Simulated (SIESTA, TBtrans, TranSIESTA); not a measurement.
# Green-function transport: C2 chain between two Zr chains (relaxed at zero bias, lead layers held), part 4 of 5

Aim: the current through C2 chain between two Zr chains (relaxed at zero bias, lead layers held) as the bias grows, with the potential solved under bias. The current runs along the third cell vector; the first and last atoms are layers of the leads.

SIESTA 5.4.2, TranSIESTA 5.4.2 and TBtrans 5.4.2; PBE, numerical atomic orbitals (SZP), PseudoDojo norm-conserving files converted to PSML; Green functions with half-infinite leads (the session's first sound run).

So far, transmission at the Fermi level: step 5 (transmission at zero bias) 0.397; step 7 (bias 0.25 V) 0.398. Also open channels of the lead: step 5 4.00.

### 8. Self-consistent junction under bias, bias 0.5 V

This step: PBE, numerical atomic orbitals (SZP), PseudoDojo norm-conserving files converted to PSML; open system by non-equilibrium Green functions (TranSIESTA 5.4.2).

The bias moves on to 0.5 V from the last converged density.

The input, DEV.fdf:

```
SystemLabel DEV
NumberOfAtoms 12
NumberOfSpecies 2
%block ChemicalSpeciesLabel
  1 40 Zr
  2 6 C
%endblock ChemicalSpeciesLabel
LatticeConstant 1.0 Ang
%block LatticeVectors
  9.000000 0.000000 0.000000
  0.000000 9.000000 0.000000
  0.000000 0.000000 28.290400
%endblock LatticeVectors
AtomicCoordinatesFormat Ang
%block AtomicCoordinatesAndAtomicSpecies
  4.500000 4.500000 1.300000 1
  4.500000 4.500000 3.900000 1
  4.500000 4.500000 6.500000 1
  4.500000 4.500000 9.139954 1
  4.500000 4.500000 11.436522 1
  4.500000 4.500000 13.506481 2
  4.500000 4.500000 14.783908 2
  4.500000 4.500000 16.853892 1
  4.500000 4.500000 19.150455 1
  4.500000 4.500000 21.790400 1
  4.500000 4.500000 24.390400 1
  4.500000 4.500000 26.990400 1
%endblock AtomicCoordinatesAndAtomicSpecies
XC.Functional GGA
XC.Authors PBE
PAO.BasisSize SZP
PAO.EnergyShift 0.01 Ry
PAO.SplitNorm 0.15
Mesh.Cutoff 300 Ry
ElectronicTemperature 300 K
Spin non-polarized
MaxSCFIterations 120
SCF.MustConverge true
SCF.DM.Tolerance 0.002
SCF.H.Tolerance 0.03 eV
TS.SCF.DM.Tolerance 0.0001
TS.SCF.H.Tolerance 3.675e-04 Ry
SCF.Mixer.Method Pulay
SCF.Mixer.Weight 0.1
SCF.Mixer.History 4
WriteMullikenPop 1
%block kgrid.MonkhorstPack
  1 0 0 0.0
  0 1 0 0.0
  0 0 6 0.0
%endblock kgrid.MonkhorstPack
%block TS.Elecs
  Left
  Right
%endblock TS.Elecs
%block TS.Elec.Left
  HS ELEC.TSHS
  DM-init bulk
  chemical-potential Left
  semi-inf-direction -A3
  electrode-position 1
  bulk true
  Eta 0.0001 eV
  Out-of-core true
  tbt.Out-of-core false
%endblock TS.Elec.Left
%block TS.Elec.Right
  HS ELEC.TSHS
  DM-init bulk
  chemical-potential Right
  semi-inf-direction +A3
  electrode-position end -1
  bulk true
  Eta 0.0001 eV
  Out-of-core true
  tbt.Out-of-core false
%endblock TS.Elec.Right
%block TS.ChemPots
  Left
  Right
%endblock TS.ChemPots
%block TS.ChemPot.Left
  mu V/2
  contour.eq
    begin
      C-Left
      T-Left
    end
%endblock TS.ChemPot.Left
%block TS.Contour.C-Left
  part circle
  from -70.0 eV + V/2 to -10 kT + V/2
  points 40
  method g-legendre
%endblock TS.Contour.C-Left
%block TS.Contour.T-Left
  part tail
  from prev to inf
  points 10
  method g-fermi
%endblock TS.Contour.T-Left
%block TS.ChemPot.Right
  mu -V/2
  contour.eq
    begin
      C-Right
      T-Right
    end
%endblock TS.ChemPot.Right
%block TS.Contour.C-Right
  part circle
  from -70.0 eV - V/2 to -10 kT - V/2
  points 40
  method g-legendre
%endblock TS.Contour.C-Right
%block TS.Contour.T-Right
  part tail
  from prev to inf
  points 10
  method g-fermi
%endblock TS.Contour.T-Right
TS.Elecs.Neglect.Principal true
TS.Contours.Eq.Pole 2.5 eV
%block TS.Contours.nEq
  neq
%endblock TS.Contours.nEq
%block TS.Contour.nEq.neq
  part line
  from -|V|/2 - 5 kT to |V|/2 + 5 kT
  delta 0.02 eV
  method mid-rule
%endblock TS.Contour.nEq.neq
SaveElectrostaticPotential true
DM.UseSaveDM true
SolutionMethod transiesta
TS.Voltage 0.5 eV
TS.SCF.dQ.Converge false
TS.Contours.nEq.Eta 0.005 eV
```

On the command line:

```sh
$ OMP_NUM_THREADS=1 mpirun -n 4 siesta DEV.fdf > main.scf0.5.out
```

The program printed:

```text
[...]
initatomlists: Number of atoms, orbitals, and projectors:     12   148   196
siesta: k-grid: Number of k-points = 4
ts: Voltage                                         =    0.5000 Volts
Attempting to read DM, EDM from TSDE file... Succeeded...
InitMesh: MESH = 96 x 96 x 300 = 2764800
[...]
iscf     Eharris(eV)        E_KS(eV)     FreeEng(eV)     dDmax    Ef(eV) dHmax(eV)
[...]
ts-scf:   21   -17301.400967   -17301.392795   -17301.392795  0.000343 -2.746928  0.004082
ts-q:    55.386    35.090     0.744    35.090     0.726 -0.538E-01
[...]
ts-q:    55.386    35.090     0.744    35.090     0.726 -0.540E-01
ts-scf:   24   -17301.388556   -17301.385735   -17301.385735  0.000083 -2.746928  0.001550
[...]
SCF Convergence by DM+H criterion
max |DM_out - DM_in|         :     0.0000826583
max |H_out - H_in|      (eV) :     0.0015503210
     Q(TS) - Q(dev)          :    -0.0540092601
SCF cycle converged after 24 iterations
Total charge                  [Q]  :    127.94599
Excess charge                [dQ]  : -5.40093E-02
siesta:         Total =  -14045.946670
siesta:         Fermi =      -2.746928
dhscf: Vacuum level (max, mean) =    0.734300   -0.104418 eV
Job completed
```

Elapsed: 19 s, on 4 MPI ranks of Arm Neoverse V2, shared host; peak memory 1.1 GiB.

The potential energy less that at 0 V, bias 0.5 V oscillates, so the rows of the table below give means over windows of 1 Å about each position, cut where the curve ends. Its maxima inside the range that stand out by 2 % of the span (Å: eV): 7.4: 0.260, 9.1: 0.276, 11.3: 0.294, 14.6: 0.0231, 18.3: -0.217, 19.9: -0.236. Its minima: 8.4: 0.236, 10.0: 0.209, 13.8: -0.0213, 17.0: -0.294, 19.1: -0.275, 20.8: -0.260.

Electrostatic, mean over the points within 1.5 Å of the atoms' projections. Potential energy less that at 0 V, bias 0.5 V against z; means over each step:

z (Å), potential energy less that at 0 V, bias 0.5 V (eV) and a bar from the least value:
```
        0      0.249 #############################
        1      0.248 #############################
        2      0.245 #############################
        3      0.244 ############################
        4      0.244 ############################
        5      0.246 #############################
        6      0.250 #############################
        7      0.255 #############################
        8      0.248 #############################
        9      0.259 #############################
       10      0.218 ###########################
       11      0.273 ##############################
       12      0.224 ###########################
       13      0.057 ##################
       14     -0.006 ###############
       15     -0.012 ###############
       16     -0.164 ######
       17     -0.283 
       18     -0.232 ###
       19     -0.255 ##
       20     -0.244 ##
       21     -0.257 #
       22     -0.251 ##
       23     -0.247 ##
       24     -0.244 ##
       25     -0.244 ##
       26     -0.246 ##
       27     -0.248 ##
       28     -0.251 ##
```

The open region is not held to a fixed charge; it ends 0.054 electron under neutrality, which can shift levels.

### 9. Transmission and current under bias, bias 0.5 V

This step: PBE, numerical atomic orbitals (SZP), PseudoDojo norm-conserving files converted to PSML; open system by non-equilibrium Green functions (TBtrans 5.4.2).

The input, TBT.fdf:

```
TS.Voltage 0.5 eV
%block TBT.k
  1 0 0 0.0
  0 1 0 0.0
  0 0 1 0.0
%endblock TBT.k
%block TBT.Contour.line
  from -2.0125 eV to 2.0125 eV
  delta 0.025 eV
  method mid-rule
%endblock TBT.Contour.line
TBT.T.Bulk true
TBT.DOS.Gf true
TBT.T.Eig 3
TBT.Elecs.Eta 0.0001 eV
TBT.DOS.A true
TBT.Current.Orb true
%include DEV.fdf
```

On the command line:

```sh
$ OMP_NUM_THREADS=1 mpirun -n 4 tbtrans TBT.fdf > main.tbt0.5.out
```

The program printed:

```text
[set-up: chosen lines alone; mixer, timer, moment and ruler lines and repeats of a warning are left out throughout]
                           *  WELCOME TO TBtrans  *
reinit: Reading from file TBT.fdf
reinit: System Label: DEV
tbt: Number of transport k-points = 1
tbt: Electronic temperature (reference)             =  300.0000 K
tbt: Voltage                                        =    0.5000 Volts
tbt:           >> Electrodes <<
tbt: >> Left
tbt:   Chemical shift                               =    0.250000 eV
tbt:   Electronic temperature                       =  300.000000 K
[...]
tbt:   Chemical shift                               =   -0.250000 eV
tbt:   Electronic temperature                       =  300.000000 K
tbt:   Electrode self-energy imaginary Eta          =  0.1000E-03 eV
ts:              >> TBtrans contour <<
 Left principal cell is perfect!
 Right principal cell is perfect!
Region (6): [A]-device
  [ 4 -- 9 ]
  [ 1 -- 3 ]
  [ 4 -- 7 ]
  [ 10 -- 12 ]
  [ 6 -- 9 ]
Region (3): [TRI] device region
tbt: [memory] sum of electrode and sparse: 493.797 kB
tbt: Estimated file size of DEV.TBT.nc: 2.602 MB
[...]
Currents (ensure entire Fermi function window):
Left -> Right, V [V] / I [A]: 0.500000     V / 0.785192E-05 A
Left -> Right, V [V] / P [W]: 0.500000     V / -.191962E-05 W
```

The job ended after 0.95 s (4 MPI ranks; peak memory 0.19 GiB).

One spin; bias 0.5 V. The transmission by energy, zero at the mean Fermi level:

| energy (eV) | transmission |
| --- | --- |
| -2.000 | 0.0206 |
| -1.800 | 0.0118 |
| -1.600 | 0.00319 |
| -1.400 | 0.0213 |
| -1.350 | 0.934 |
| -1.200 | 0.706 |
| -1.000 | 0.514 |
| -0.800 | 0.515 |
| -0.600 | 0.425 |
| -0.400 | 0.396 |
| -0.200 | 0.390 |
| 0.000 | 0.400 |
| 0.200 | 0.428 |
| 0.400 | 0.479 |
| 0.600 | 0.566 |
| 0.775 | 0.694 |
| 0.800 | 0.528 |
| 1.000 | 0.0316 |
| 1.200 | 0.0338 |
| 1.400 | 0.0365 |
| 1.600 | 0.0395 |
| 1.800 | 0.0433 |
| 2.000 | 0.0491 |

The current is 15.7 μA for both spins, so I/V is 0.405 G0. TBtrans prints one spin, half of that.

### 10. The open system under bias, bias 0.75 V

This step: PBE, numerical atomic orbitals (SZP), PseudoDojo norm-conserving files converted to PSML; open system by non-equilibrium Green functions (TranSIESTA 5.4.2).

The bias moves on to 0.75 V from the last converged density.

DEV.fdf: that of step 8 with these lines changed.

```diff
@@ -135,3 +135,3 @@
 SolutionMethod transiesta
-TS.Voltage 0.5 eV
+TS.Voltage 0.75 eV
 TS.SCF.dQ.Converge false
```

On the command line:

```sh
$ OMP_NUM_THREADS=1 mpirun -n 4 siesta DEV.fdf > main.scf0.75.out
```

The program printed:

```text
[...]
initatomlists: Number of atoms, orbitals, and projectors:     12   148   196
siesta: k-grid: Number of k-points = 4
ts: Voltage                                         =    0.7500 Volts
Attempting to read DM, EDM from TSDE file... Succeeded...
InitMesh: MESH = 96 x 96 x 300 = 2764800
[...]
iscf     Eharris(eV)        E_KS(eV)     FreeEng(eV)     dDmax    Ef(eV) dHmax(eV)
[...]
ts-scf:   24   -17301.287119   -17301.296435   -17301.296435  0.000268 -2.746928  0.001902
ts-q:    55.388    35.090     0.749    35.090     0.722 -0.515E-01
[...]
ts-q:    55.387    35.090     0.749    35.090     0.722 -0.520E-01
ts-scf:   27   -17301.295739   -17301.296250   -17301.296250  0.000016 -2.746928  0.001254
[...]
SCF Convergence by DM+H criterion
max |DM_out - DM_in|         :     0.0000159340
max |H_out - H_in|      (eV) :     0.0012542306
     Q(TS) - Q(dev)          :    -0.0519849662
SCF cycle converged after 27 iterations
Total charge                  [Q]  :    127.94802
Excess charge                [dQ]  : -5.19850E-02
siesta:         Total =  -14045.857185
siesta:         Fermi =      -2.746928
dhscf: Vacuum level (max, mean) =    0.739683   -0.100866 eV
Job completed
```

It took 21 s on 4 MPI ranks; peak memory 1.1 GiB.

The potential energy less that at 0 V, bias 0.75 V oscillates, so the rows of the table below give means over windows of 1 Å about each position, cut where the curve ends. Its maxima inside the range that stand out by 2 % of the span (Å: eV): 7.4: 0.388, 9.1: 0.414, 11.3: 0.440, 14.6: 0.0354, 18.3: -0.325, 19.9: -0.352. Its minima: 8.4: 0.352, 10.0: 0.307, 13.8: -0.0316, 17.0: -0.441, 19.1: -0.411, 20.8: -0.388.

Electrostatic, mean over the points within 1.5 Å of the atoms' projections. Potential energy less that at 0 V, bias 0.75 V against z; means over each step:

| z (Å) | potential energy less that at 0 V, bias 0.75 V (eV) |
| --- | --- |
| 0 | 0.374 |
| 1 | 0.371 |
| 2 | 0.368 |
| 3 | 0.365 |
| 4 | 0.365 |
| 5 | 0.368 |
| 6 | 0.374 |
| 7 | 0.381 |
| 8 | 0.370 |
| 9 | 0.388 |
| 10 | 0.322 |
| 11 | 0.406 |
| 12 | 0.337 |
| 13 | 0.0887 |
| 14 | -0.00859 |
| 15 | -0.0146 |
| 16 | -0.241 |
| 17 | -0.425 |
| 18 | -0.347 |
| 19 | -0.381 |
| 20 | -0.363 |
| 21 | -0.384 |
| 22 | -0.374 |
| 23 | -0.369 |
| 24 | -0.364 |
| 25 | -0.365 |
| 26 | -0.368 |
| 27 | -0.372 |
| 28 | -0.376 |

The open region is not held to a fixed charge; it ends 0.052 electron under neutrality, which can shift levels.

### 11. Transmission and current under bias, bias 0.75 V

This step: PBE, numerical atomic orbitals (SZP), PseudoDojo norm-conserving files converted to PSML; open system by non-equilibrium Green functions (TBtrans 5.4.2).

TBT.fdf: that of step 9 with these lines changed.

```diff
@@ -1,2 +1,2 @@
-TS.Voltage 0.5 eV
+TS.Voltage 0.75 eV
 %block TBT.k
```

On the command line:

```sh
$ OMP_NUM_THREADS=1 mpirun -n 4 tbtrans TBT.fdf > main.tbt0.75.out
```

The program printed:

```text
[set-up: chosen lines alone; mixer, timer, moment and ruler lines and repeats of a warning are left out throughout]
                           *  WELCOME TO TBtrans  *
reinit: Reading from file TBT.fdf
reinit: System Label: DEV
tbt: Number of transport k-points = 1
tbt: Electronic temperature (reference)             =  300.0000 K
tbt: Voltage                                        =    0.7500 Volts
tbt:           >> Electrodes <<
tbt: >> Left
tbt:   Chemical shift                               =    0.375000 eV
tbt:   Electronic temperature                       =  300.000000 K
[...]
tbt:   Chemical shift                               =   -0.375000 eV
tbt:   Electronic temperature                       =  300.000000 K
tbt:   Electrode self-energy imaginary Eta          =  0.1000E-03 eV
ts:              >> TBtrans contour <<
 Left principal cell is perfect!
 Right principal cell is perfect!
Region (6): [A]-device
  [ 4 -- 9 ]
  [ 1 -- 3 ]
  [ 4 -- 7 ]
  [ 10 -- 12 ]
  [ 6 -- 9 ]
Region (3): [TRI] device region
tbt: [memory] sum of electrode and sparse: 493.797 kB
tbt: Estimated file size of DEV.TBT.nc: 2.602 MB
[...]
Currents (ensure entire Fermi function window):
Left -> Right, V [V] / I [A]: 0.750000     V / 0.121372E-04 A
Left -> Right, V [V] / P [W]: 0.750000     V / -.439477E-05 W
```

It took 0.95 s on 4 MPI ranks; peak memory 0.2 GiB.

One spin; bias 0.75 V. Transmission against energy, zero at the mean Fermi level:

energy (eV), transmission and a bar:
```
   -2.000      0.018 #
   -1.900      0.013 #
   -1.800      0.008 
   -1.700      0.003 
   -1.600      0.000 
   -1.500      0.006 
   -1.400      0.046 ##
   -1.300      0.046 ##
   -1.200      0.758 ##############################
   -1.100      0.638 #########################
   -1.000      0.542 #####################
   -0.900      0.479 ###################
   -0.800      0.454 ##################
   -0.700      0.479 ###################
   -0.600      0.438 #################
   -0.500      0.416 ################
   -0.400      0.402 ################
   -0.300      0.396 ################
   -0.200      0.394 ################
   -0.100      0.397 ################
    0.000      0.405 ################
    0.100      0.418 #################
    0.200      0.436 #################
    0.300      0.461 ##################
    0.400      0.496 ####################
    0.500      0.547 ######################
    0.600      0.635 #########################
    0.650      0.700 ############################
    0.700      0.030 #
    0.800      0.030 #
    0.900      0.031 #
    1.000      0.032 #
    1.100      0.033 #
    1.200      0.034 #
    1.300      0.035 #
    1.400      0.036 #
    1.500      0.038 #
    1.600      0.039 ##
    1.700      0.041 ##
    1.800      0.043 ##
    1.900      0.045 ##
    2.000      0.052 ##
```

The current is 24.3 μA for both spins, so I/V is 0.418 G0. TBtrans prints one spin, half of that.

### 12. Transmission and current under bias, bias 1 V

The self-consistent run for this step, of the same form as before, is left out; it ended after 23 cycles with 0.045 electron out of balance.

TBT.fdf: that of step 11 with these lines changed.

```diff
@@ -1,2 +1,2 @@
-TS.Voltage 0.75 eV
+TS.Voltage 1.0 eV
 %block TBT.k
```

On the command line:

```sh
$ OMP_NUM_THREADS=1 mpirun -n 4 tbtrans TBT.fdf > main.tbt1.out
```

The program printed:

```text
[set-up: chosen lines alone; mixer, timer, moment and ruler lines and repeats of a warning are left out throughout]
                           *  WELCOME TO TBtrans  *
reinit: Reading from file TBT.fdf
reinit: System Label: DEV
tbt: Number of transport k-points = 1
tbt: Electronic temperature (reference)             =  300.0000 K
tbt: Voltage                                        =    1.0000 Volts
tbt:           >> Electrodes <<
tbt: >> Left
tbt:   Chemical shift                               =    0.500000 eV
tbt:   Electronic temperature                       =  300.000000 K
[...]
tbt:   Chemical shift                               =   -0.500000 eV
tbt:   Electronic temperature                       =  300.000000 K
tbt:   Electrode self-energy imaginary Eta          =  0.1000E-03 eV
ts:              >> TBtrans contour <<
 Left principal cell is perfect!
 Right principal cell is perfect!
Region (6): [A]-device
  [ 4 -- 9 ]
  [ 1 -- 3 ]
  [ 4 -- 7 ]
  [ 10 -- 12 ]
  [ 6 -- 9 ]
Region (3): [TRI] device region
tbt: [memory] sum of electrode and sparse: 493.797 kB
tbt: Estimated file size of DEV.TBT.nc: 2.602 MB
[...]
Currents (ensure entire Fermi function window):
Left -> Right, V [V] / I [A]:  1.00000     V / 0.173693E-04 A
Left -> Right, V [V] / P [W]:  1.00000     V / -.812714E-05 W
```

Run time: 0.95 s. Hardware: 4 MPI ranks; peak memory 0.2 GiB.

One spin; bias 1 V. Table of transmission by energy, zero at the mean Fermi level:

| energy (eV) | transmission |
| --- | --- |
| -2.000 | 0.0131 |
| -1.900 | 0.00885 |
| -1.800 | 0.00381 |
| -1.700 | 9.9e-5 |
| -1.600 | 0.00973 |
| -1.500 | 0.0533 |
| -1.400 | 0.0384 |
| -1.300 | 0.0296 |
| -1.200 | 0.0318 |
| -1.100 | 0.615 |
| -1.075 | 0.638 |
| -1.000 | 0.585 |
| -0.900 | 0.508 |
| -0.800 | 0.455 |
| -0.700 | 0.432 |
| -0.600 | 0.452 |
| -0.500 | 0.432 |
| -0.400 | 0.412 |
| -0.300 | 0.403 |
| -0.200 | 0.401 |
| -0.100 | 0.404 |
| 0.000 | 0.413 |
| 0.100 | 0.428 |
| 0.200 | 0.451 |
| 0.300 | 0.486 |
| 0.400 | 0.545 |
| 0.500 | 0.679 |
| 0.550 | 0.758 |
| 0.600 | 0.0297 |
| 0.700 | 0.0298 |
| 0.800 | 0.0304 |
| 0.900 | 0.0310 |
| 1.000 | 0.0319 |
| 1.100 | 0.0328 |
| 1.200 | 0.0338 |
| 1.300 | 0.0349 |
| 1.400 | 0.0361 |
| 1.500 | 0.0374 |
| 1.600 | 0.0388 |
| 1.700 | 0.0403 |
| 1.800 | 0.0417 |
| 1.900 | 0.0488 |
| 2.000 | 0.0492 |

The current is 34.7 μA for both spins, so I/V is 0.448 G0. TBtrans prints one spin, half of that.

### 13. Transmission and current under bias, bias 1.25 V

The self-consistent run for this step, of the same form as before, is left out; it ended after 21 cycles with 0.029 electron out of balance. Its potential overshoots the leads' levels.

TBT.fdf: that of step 12 with these lines changed.

```diff
@@ -1,2 +1,2 @@
-TS.Voltage 1.0 eV
+TS.Voltage 1.25 eV
 %block TBT.k
```

On the command line:

```sh
$ OMP_NUM_THREADS=1 mpirun -n 4 tbtrans TBT.fdf > main.tbt1.25.out
```

The program printed:

```text
[set-up: chosen lines alone; mixer, timer, moment and ruler lines and repeats of a warning are left out throughout]
                           *  WELCOME TO TBtrans  *
reinit: Reading from file TBT.fdf
reinit: System Label: DEV
tbt: Number of transport k-points = 1
tbt: Electronic temperature (reference)             =  300.0000 K
tbt: Voltage                                        =    1.2500 Volts
tbt:           >> Electrodes <<
tbt: >> Left
tbt:   Chemical shift                               =    0.625000 eV
tbt:   Electronic temperature                       =  300.000000 K
[...]
tbt:   Chemical shift                               =   -0.625000 eV
tbt:   Electronic temperature                       =  300.000000 K
tbt:   Electrode self-energy imaginary Eta          =  0.1000E-03 eV
ts:              >> TBtrans contour <<
 Left principal cell is perfect!
 Right principal cell is perfect!
Region (6): [A]-device
  [ 4 -- 9 ]
  [ 1 -- 3 ]
  [ 4 -- 7 ]
  [ 10 -- 12 ]
  [ 6 -- 9 ]
Region (3): [TRI] device region
tbt: [memory] sum of electrode and sparse: 493.797 kB
tbt: Estimated file size of DEV.TBT.nc: 2.602 MB
[...]
Currents (ensure entire Fermi function window):
Left -> Right, V [V] / I [A]:  1.25000     V / 0.201535E-04 A
Left -> Right, V [V] / P [W]:  1.25000     V / -.132836E-04 W
```

Run time: 0.95 s. Hardware: 4 MPI ranks; peak memory 0.2 GiB.

One spin; bias 1.25 V. Table of transmission by energy, zero at the mean Fermi level:

energy (eV), transmission and a bar:
```
   -2.000       0.01 
   -1.900       0.00 
   -1.800       0.00 
   -1.700       0.01 
   -1.600       0.06 #
   -1.500       0.05 #
   -1.400       0.04 #
   -1.300       0.03 #
   -1.200       0.03 #
   -1.100       0.02 #
   -1.000       0.30 ########
   -0.950       0.55 ##############
   -0.900       0.54 ##############
   -0.800       0.48 ############
   -0.700       0.44 ###########
   -0.600       0.42 ##########
   -0.500       0.44 ###########
   -0.400       0.43 ###########
   -0.300       0.42 ##########
   -0.200       0.41 ##########
   -0.100       0.42 ##########
    0.000       0.43 ###########
    0.100       0.45 ###########
    0.200       0.49 ############
    0.300       0.57 ##############
    0.400       0.85 #####################
    0.425       1.20 ##############################
    0.500       0.03 #
    0.600       0.03 #
    0.700       0.03 #
    0.800       0.03 #
    0.900       0.03 #
    1.000       0.03 #
    1.100       0.03 #
    1.200       0.03 #
    1.300       0.03 #
    1.400       0.04 #
    1.500       0.04 #
    1.600       0.04 #
    1.700       0.04 #
    1.800       0.05 #
    1.900       0.05 #
    2.000       0.05 #
```

The current is 40.3 μA for both spins, so I/V is 0.416 G0. TBtrans prints one spin, half of that. It rests on the potential of the step before, which overshoots the leads' levels, so it shares that doubt.

[end of part 4 of 5]

[Logs are printed without paths, hosts, clocks, repeated set-up lines and the standing remarks that a program may print on its own settings, such as how far it seeks lower states.]

[Hosts, paths, dates, database ids (printed as entryN), source tags and the programs' standing remarks are cut or masked in the printed files.]

[The hand estimate by Mott's formula is printed only where it lies within 25 % of the full integral.]
